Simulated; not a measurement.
# What other settings do to the phonons of LaN (model cell, started as zinc blende), part 3 of 3

Aim: a phonon run on LaN (model cell, started as zinc blende) at the usual settings, then tests of other inputs against it.

DFT LDA, scalar-relativistic, plane waves, PAW.

So far, highest frequency on the path or at a solved wavevector (cm⁻¹): step 2 (the dispersion) 531; step 3 (q mesh 2×2×2) 529.

The structure was built from a prototype and need not be the compound's stable phase.

### Step 5. Test: a typed displacement of 0.3 Å

The change under test: a typed displacement of 0.3 Å. A short step drowns in force noise and a long one picks up anharmonic terms. Against the base run the input also has finite displacements, to which this key belongs, in place of linear response, in the unit cell, no Raman tensors and a cap on SCF iterations.

The input, input.yaml:

```yaml
crystal:
  lattice:
    - [0.0, 2.7526580406, 2.7526580406]
    - [2.7526580406, 0.0, 2.7526580406]
    - [2.7526580406, 2.7526580406, 0.0]
  atoms:
    - { symbol: La, position: [0.0, 0.0, 0.0] }
    - { symbol: "N", position: [0.25, 0.25, 0.25] }
kpoints:
  mp_grid: { grid: [8, 8, 8] }
hamiltonian:
  xc: lda
scf:
  occupations: { method: fixed }
  max_iter: 100
output:
  eigenvalues: true
phonons:
  method: fd
  dielectric: true
  rigid_motions: translations
  supercell: [1, 1, 1]
  amplitude: 0.3
```

On the command line:

```
> dft run input.yaml --threads 4 --pin off --max-ram 7168MiB --backend cpu --events-out ev --progress --plain --runs-dir out
```

Numbers of over 12 decimals in the logs are rounded to 6 here.

Output:

```text
[...]
Crystal: 2 atoms, lattice volume = 41.714 Å³
Basis set: ecut = 420 eV, 869 PW (Γ)
Bands: 12, of which v1, the nominal top of the filled ones, is band 8 counted from 1 (7 counted from 0)
Symmetry: 24 space group operations
k-points: 29 of 512 (time reversal used)
[...]
SCF iter   1: F=—  HF=-6452.586315 eV  |F-HF|=—  |Δ(HF+E_count)|=         —  Δρ=7.59e-3  dr2=2.75e-2  ethr=1.77e-3  ⟨swp⟩=3.0  Hψ=1567  notcnv=0  defer=42
[...]
SCF iter   7: F=-6452.580512 eV  HF=-6452.580512 eV  |F-HF|=1.00e-11  |Δ(HF+E_count)|=  8.19e-11  Δρ=3.86e-7  dr2=4.05e-11  ethr=6.25e-12  ⟨swp⟩=5.9  Hψ=1713  notcnv=0
SCF 1 converged in 7 iterations: F = -6452.580512 eV  dr2 = 4.05e-11
[...]
WARN: the harmonic batch is taken at displacements of 0.15 Å and a dr2 threshold of 1.0e-9 eV from here on, in place of the typed 0.3 Å and 1.0e-9 eV, a step that its levels, its solves or its constants may not bear out (scf.occupations.method, Limitations)
SCF iter   1: F=—  HF=-6452.586315 eV  |F-HF|=—  |Δ(HF+E_count)|=         —  Δρ=7.59e-3  dr2=2.75e-2  ethr=1.77e-3  ⟨swp⟩=3.0  Hψ=1567  notcnv=0  defer=42
[...]
SCF iter   7: F=-6452.580512 eV  HF=-6452.580512 eV  |F-HF|=1.00e-11  |Δ(HF+E_count)|=  8.19e-11  Δρ=3.86e-7  dr2=4.05e-11  ethr=6.25e-12  ⟨swp⟩=5.9  Hψ=1713  notcnv=0
SCF 2 converged in 7 iterations: F = -6452.580512 eV  dr2 = 4.05e-11
Basis set: ecut = 420 eV, 869 PW (Γ), exchange–correlation on 54×54×54 points (8 copies of the dense FFT grid, shifted against one another)
k-points: 95 of 512 (irreducible under 4 space group operations, time reversal used)
[...]
iter 1 solved again at ethr=7.41e-8 eV; its pass at ethr=3.10e-3 eV (dr2=1.19e-5 eV) is discarded
SCF iter   1: F=—  HF=-6452.580514 eV  |F-HF|=—  |Δ(HF+E_count)|=         —  Δρ=7.76e-7  dr2=1.48e-10  ethr=7.41e-8  ⟨swp⟩=3.0  Hψ=8401  notcnv=0  defer=179
eigensolver tolerance schedule: the retry pair's looser diagonalisation over-reported the residual by 79909.40 of it (diagonalisation noise at an unbounded share of the residual, at the tolerance the schedule requests for it); recorded, not acted on — ethr = c·dr2/N_el stays at c = 1.0e-1
[...]
SCF iter   2: F=—  HF=-6452.580514 eV  |F-HF|=—  |Δ(HF+E_count)|=   1.40e-7  Δρ=7.89e-7  dr2=2.64e-10  ethr=1.00e-12  ⟨swp⟩=3.2  Hψ=2676  notcnv=0  defer=46
SCF iter   3: F=-6452.580514 eV  HF=-6452.580514 eV  |F-HF|=3.64e-12  |Δ(HF+E_count)|=  4.91e-11  Δρ=2.03e-7  dr2=1.14e-11  ethr=1.00e-12  ⟨swp⟩=3.2  Hψ=4802  notcnv=0
SCF 3 converged in 3 iterations: F = -6452.580514 eV  dr2 = 1.14e-11
[...]
Bands: 9, of which v1, the nominal top of the filled ones, is band 8 counted from 1 (7 counted from 0)
k-points: 60 of 512 (irreducible under 6 space group operations, time reversal used)
[...]
Eigensolver: Dense (60 Hₖ)
SCF iter   1: F=—  HF=-6452.582443 eV  |F-HF|=—  |Δ(HF+E_count)|=         —  Δρ=3.21e-4  dr2=7.54e-6  ethr=1.00e-1
[...]
SCF iter   4: F=-6452.582444 eV  HF=-6452.582444 eV  |F-HF|=1.13e-9  |Δ(HF+E_count)|=   5.92e-7  Δρ=9.48e-6  dr2=1.28e-8  ethr=2.45e-8
SCF 1 converged in 4 iterations: F = -6452.582444 eV  dr2 = 1.28e-8
[...]
Symmetry: 4 space group operations
k-points: 95 of 512 (time reversal used)
[...]
SCF iter   9: F=-6452.512858 eV  HF=-6452.512858 eV  |F-HF|=3.64e-12  |Δ(HF+E_count)|=  9.09e-13  Δρ=9.11e-8  dr2=3.88e-12  ethr=1.00e-12  ⟨swp⟩=4.3  Hψ=3828  notcnv=0
SCF 2 converged in 9 iterations: F = -6452.512858 eV  dr2 = 3.88e-12
[...]
SCF iter   9: F=-6452.512858 eV  HF=-6452.512858 eV  |F-HF|=3.64e-12  |Δ(HF+E_count)|=  1.66e-10  Δρ=2.64e-7  dr2=9.08e-12  ethr=1.00e-12  ⟨swp⟩=5.0  Hψ=4347  notcnv=0
SCF 3 converged in 9 iterations: F = -6452.512858 eV  dr2 = 9.08e-12
the harmonic batch is solved at displacements of 0.075 Å and a dr2 threshold of 1.0e-9 eV too, to whose constants those of 0.15 Å and 1.0e-9 eV are held (scf.occupations.method, Limitations)
SCF iter   1: F=—  HF=-6452.586315 eV  |F-HF|=—  |Δ(HF+E_count)|=         —  Δρ=7.59e-3  dr2=2.75e-2  ethr=1.77e-3  ⟨swp⟩=3.0  Hψ=1567  notcnv=0  defer=42
[...]
SCF iter   7: F=-6452.580512 eV  HF=-6452.580512 eV  |F-HF|=1.00e-11  |Δ(HF+E_count)|=  8.19e-11  Δρ=3.86e-7  dr2=4.05e-11  ethr=6.25e-12  ⟨swp⟩=5.9  Hψ=1713  notcnv=0
SCF 4 converged in 7 iterations: F = -6452.580512 eV  dr2 = 4.05e-11
[...]
SCF iter   9: F=-6452.563671 eV  HF=-6452.563671 eV  |F-HF|=3.64e-12  |Δ(HF+E_count)|=  8.19e-12  Δρ=7.52e-8  dr2=2.09e-12  ethr=1.00e-12  ⟨swp⟩=4.0  Hψ=3798  notcnv=0
SCF 5 converged in 9 iterations: F = -6452.563671 eV  dr2 = 2.09e-12
[...]
SCF iter   8: F=-6452.563671 eV  HF=-6452.563671 eV  |F-HF|=2.73e-12  |Δ(HF+E_count)|=  2.00e-11  Δρ=2.23e-7  dr2=8.82e-12  ethr=1.00e-12  ⟨swp⟩=5.0  Hψ=3932  notcnv=0
SCF 6 converged in 8 iterations: F = -6452.563671 eV  dr2 = 8.82e-12
the harmonic batch is taken at displacements of 0.075 Å and a dr2 threshold of 1.0e-9 eV from here on, in place of 0.15 Å and 1.0e-9 eV, a step that its levels, its solves or its constants may not bear out (scf.occupations.method, Limitations); of what is allowed (1 % of a squared frequency or a pattern's product, and what the solves leave) the two part by 0.83
SCF converged after 7 iterations
Free energy (F): -6452.580512 eV
[...]
Internal energy: -6452.580512 eV  (E = F + TS)
E sigma→0 (E₀):  -6452.580512 eV
Fermi energy:    9.603067 eV
[...]
--- Band table (eV; the first three rows and the last of 29) ---
  k-point 0: bands = [... 4 lower, -1.8766, 7.4360, 7.4360, 7.4360, 10.6218, 13.4334, 13.4334, 13.4334]
  k-point 1: bands = [... 4 lower, -1.5092, 7.4150, 7.5494, 7.5494, 11.1281, 13.3689, 13.3689, 13.3869]
  k-point 2: bands = [... 4 lower, -0.9734, 7.7209, 7.7980, 7.7980, 11.9007, 13.2674, 13.2674, 13.3628]
  k-point 28: bands = [... 4 lower, 0.1097, 8.1728, 8.2686, 9.2741, 11.9463, 12.8991, 13.5063, 13.6002]
--- Phonons: 2 displaced members + reference (amplitude 0.075 Å, Σ member SCF iterations 17) ---
  symmetry images taken by loose's conditions (phonons.symmetry_images: auto; settled by the asymmetry read); asymmetry of the core-correction force 1.0e-6 eV/Å at the most on a site, 1.2e-6 eV/Å summed over every site of the supercell
  ASR residual: 1.729e-5 → 0.000e0 eV/Å²; symmetrization residual: 8.738e-6 eV/Å²
  largest component of a force at the reference: 3.7e-16 eV/Å
  ASR residual per site (eV/Å²): 1.73e-5 1.41e-6
  Γ frequencies (cm⁻¹): 0.00 0.00 0.00 358.00 358.00 358.00
  Unit cell's response to a homogeneous field: 3 representative field directions (Σ response iterations 15)
  ε∞ (high-frequency dielectric tensor):
        8.630454     0.000000    -0.000000
        0.000000     8.630454    -0.000000
       -0.000000    -0.000000     8.630454
  ε⁰ (static dielectric tensor: ions relaxed, cell fixed):
       18.562530     0.000000    -0.000000
        0.000000    18.562530    -0.000000
       -0.000000    -0.000000    18.562530
  ε⁰ − ε∞ (ionic part):
        9.932076     0.000000     0.000000
        0.000000     9.932076    -0.000000
        0.000000    -0.000000     9.932076
[...]
Born effective charges Z* (e; rows j = field, columns β = displacement):
    site 0:
         3.70547    0.00000    0.00000
         0.00000    3.70547    0.00000
         0.00000    0.00000    3.70547
    site 1:
        -3.70547   -0.00000   -0.00000
        -0.00000   -3.70547   -0.00000
        -0.00000   -0.00000   -3.70547
  Z* charge neutrality: 1.202e-4 e pre-enforcement
  solved inside a basis spanned on the 8×8×8 k-mesh, on 8×8×8 k-points, its susceptibility summed on 12×12×12: ε∞ is read to err by 2.4e-2, Z* by 1.2e-2 e; Z* is corrected for what the basis lacks
  optical modes at Γ without the LO–TO term, one row a degenerate level:
      ω (cm⁻¹)  modes    IR ((D/Å)²/amu)
        358.00      3            74.6875
  optical modes at Γ + LO–TO along q̂ = [1.0000, 0.0000, 0.0000]:
      ω (cm⁻¹)  modes    IR ((D/Å)²/amu)
        358.00      2            49.7917
        525.03      1            24.8958
  optical modes at Γ + LO–TO along q̂ = [0.0000, 1.0000, 0.0000]:
      ω (cm⁻¹)  modes    IR ((D/Å)²/amu)
        358.00      2            49.7917
        525.03      1            24.8958
  optical modes at Γ + LO–TO along q̂ = [0.0000, 0.0000, 1.0000]:
      ω (cm⁻¹)  modes    IR ((D/Å)²/amu)
        358.00      2            49.7917
        525.03      1            24.8958
[...]
zero-point energy: 0.090444 eV/cell   skipped modes (ω ≤ 0): 8, of them read as no rigid motion or as one in doubt: 5 (1.225e-2 modes/cell left out, lowest -11.38 cm⁻¹)   left out of the sums: 2.11e-3 of the cell's modes: C_V's classical limit lies that fraction below 3 k_B per atom; for a crystal, a wire or a layer, F and S can be off by more, and a phonons.interpolated_qmesh denser along its periods is the remedy for the sampling
```

Run time: 46 s. Hardware: 4 threads of Arm Neoverse V2, shared host; peak memory 0.48 GiB.

Numbers from this step:

```
sum-rule residual before enforcement                    : 1.73e-5 eV/Å²
highest optical mode at the zone centre (no LO-TO term) : 358 cm⁻¹
lowest optical zone-centre mode                         : 358 cm⁻¹
mean static dielectric constant                         : 18.56
top of the zone-centre spectrum with the field          : 525.0 cm⁻¹
```

Without the LO-TO term. Patterns of degenerate modes are one choice out of their space. The modes at Γ (shares of kinetic energy by element, %):

| mode | frequency (cm⁻¹) | symmetry | La % | N % |
| --- | --- | --- | --- | --- |
| 1 | 0.0 | acoustic | 91 | 9 |
| 2 | 0.0 | acoustic | 91 | 9 |
| 3 | 0.0 | acoustic | 91 | 9 |
| 4 | 358.0 | T2 | 9 | 91 |
| 5 | 358.0 | T2 | 9 | 91 |
| 6 | 358.0 | T2 | 9 | 91 |

With finite displacements and a typed displacement of 0.3 Å in place of linear response, the modes at Γ move by up to 0.5 cm⁻¹. The program judged the typed step too long and went on with 0.075 Å, as its log says.

### Step 6. Outcome

```yaml
highest_optical_mode_at_the_zone_centre_no_lo_to_term_base: 357 cm⁻¹
lowest_optical_zone_centre_mode_base: 357 cm⁻¹
highest_optical_mode_at_the_zone_centre_no_lo_to_term_response_accuracy_high: 357 cm⁻¹
lowest_optical_zone_centre_mode_response_accuracy_high: 357 cm⁻¹
highest_optical_mode_at_the_zone_centre_no_lo_to_term_listed_wavevectors: 357 cm⁻¹
lowest_optical_zone_centre_mode_listed_wavevectors: 357 cm⁻¹
highest_optical_mode_at_the_zone_centre_no_lo_to_term_a_typed_displacement_of_0p3_a: 358 cm⁻¹
lowest_optical_zone_centre_mode_a_typed_displacement_of_0p3_a: 358 cm⁻¹
```

**Reading.** With response accuracy high the modes at Γ move by less than 0.1 cm⁻¹. Solved one by one, the lowest modes are 58.5 cm⁻¹ at q = (0.5, 0, 0), 107.9 cm⁻¹ at q = (0.5, 0.5, 0) and 39.5 cm⁻¹ at q = (0.25, 0, 0). With finite displacements and a typed displacement of 0.3 Å in place of linear response, the modes at Γ move by up to 0.5 cm⁻¹. The program judged the typed step too long and went on with 0.075 Å, as its log says. The program warns that the interpolation holds no quadrupole term, so branches close to Γ can be off in this crystal. Spin-orbit coupling is left out, which can matter for the heavy elements here. The starting cell was built on a prototype and not taken from a measurement, so the phase need not exist. These are harmonic frequencies at zero temperature: anharmonic shifts, linewidths and thermal expansion are left out.

[Logs are printed without paths, hosts, clocks, repeated set-up lines and the standing remarks that a program may print on its own settings, such as how far it seeks lower states.]

[Hosts, paths, dates, database ids (printed as entryN), source tags and the programs' standing remarks are cut or masked in the printed files.]
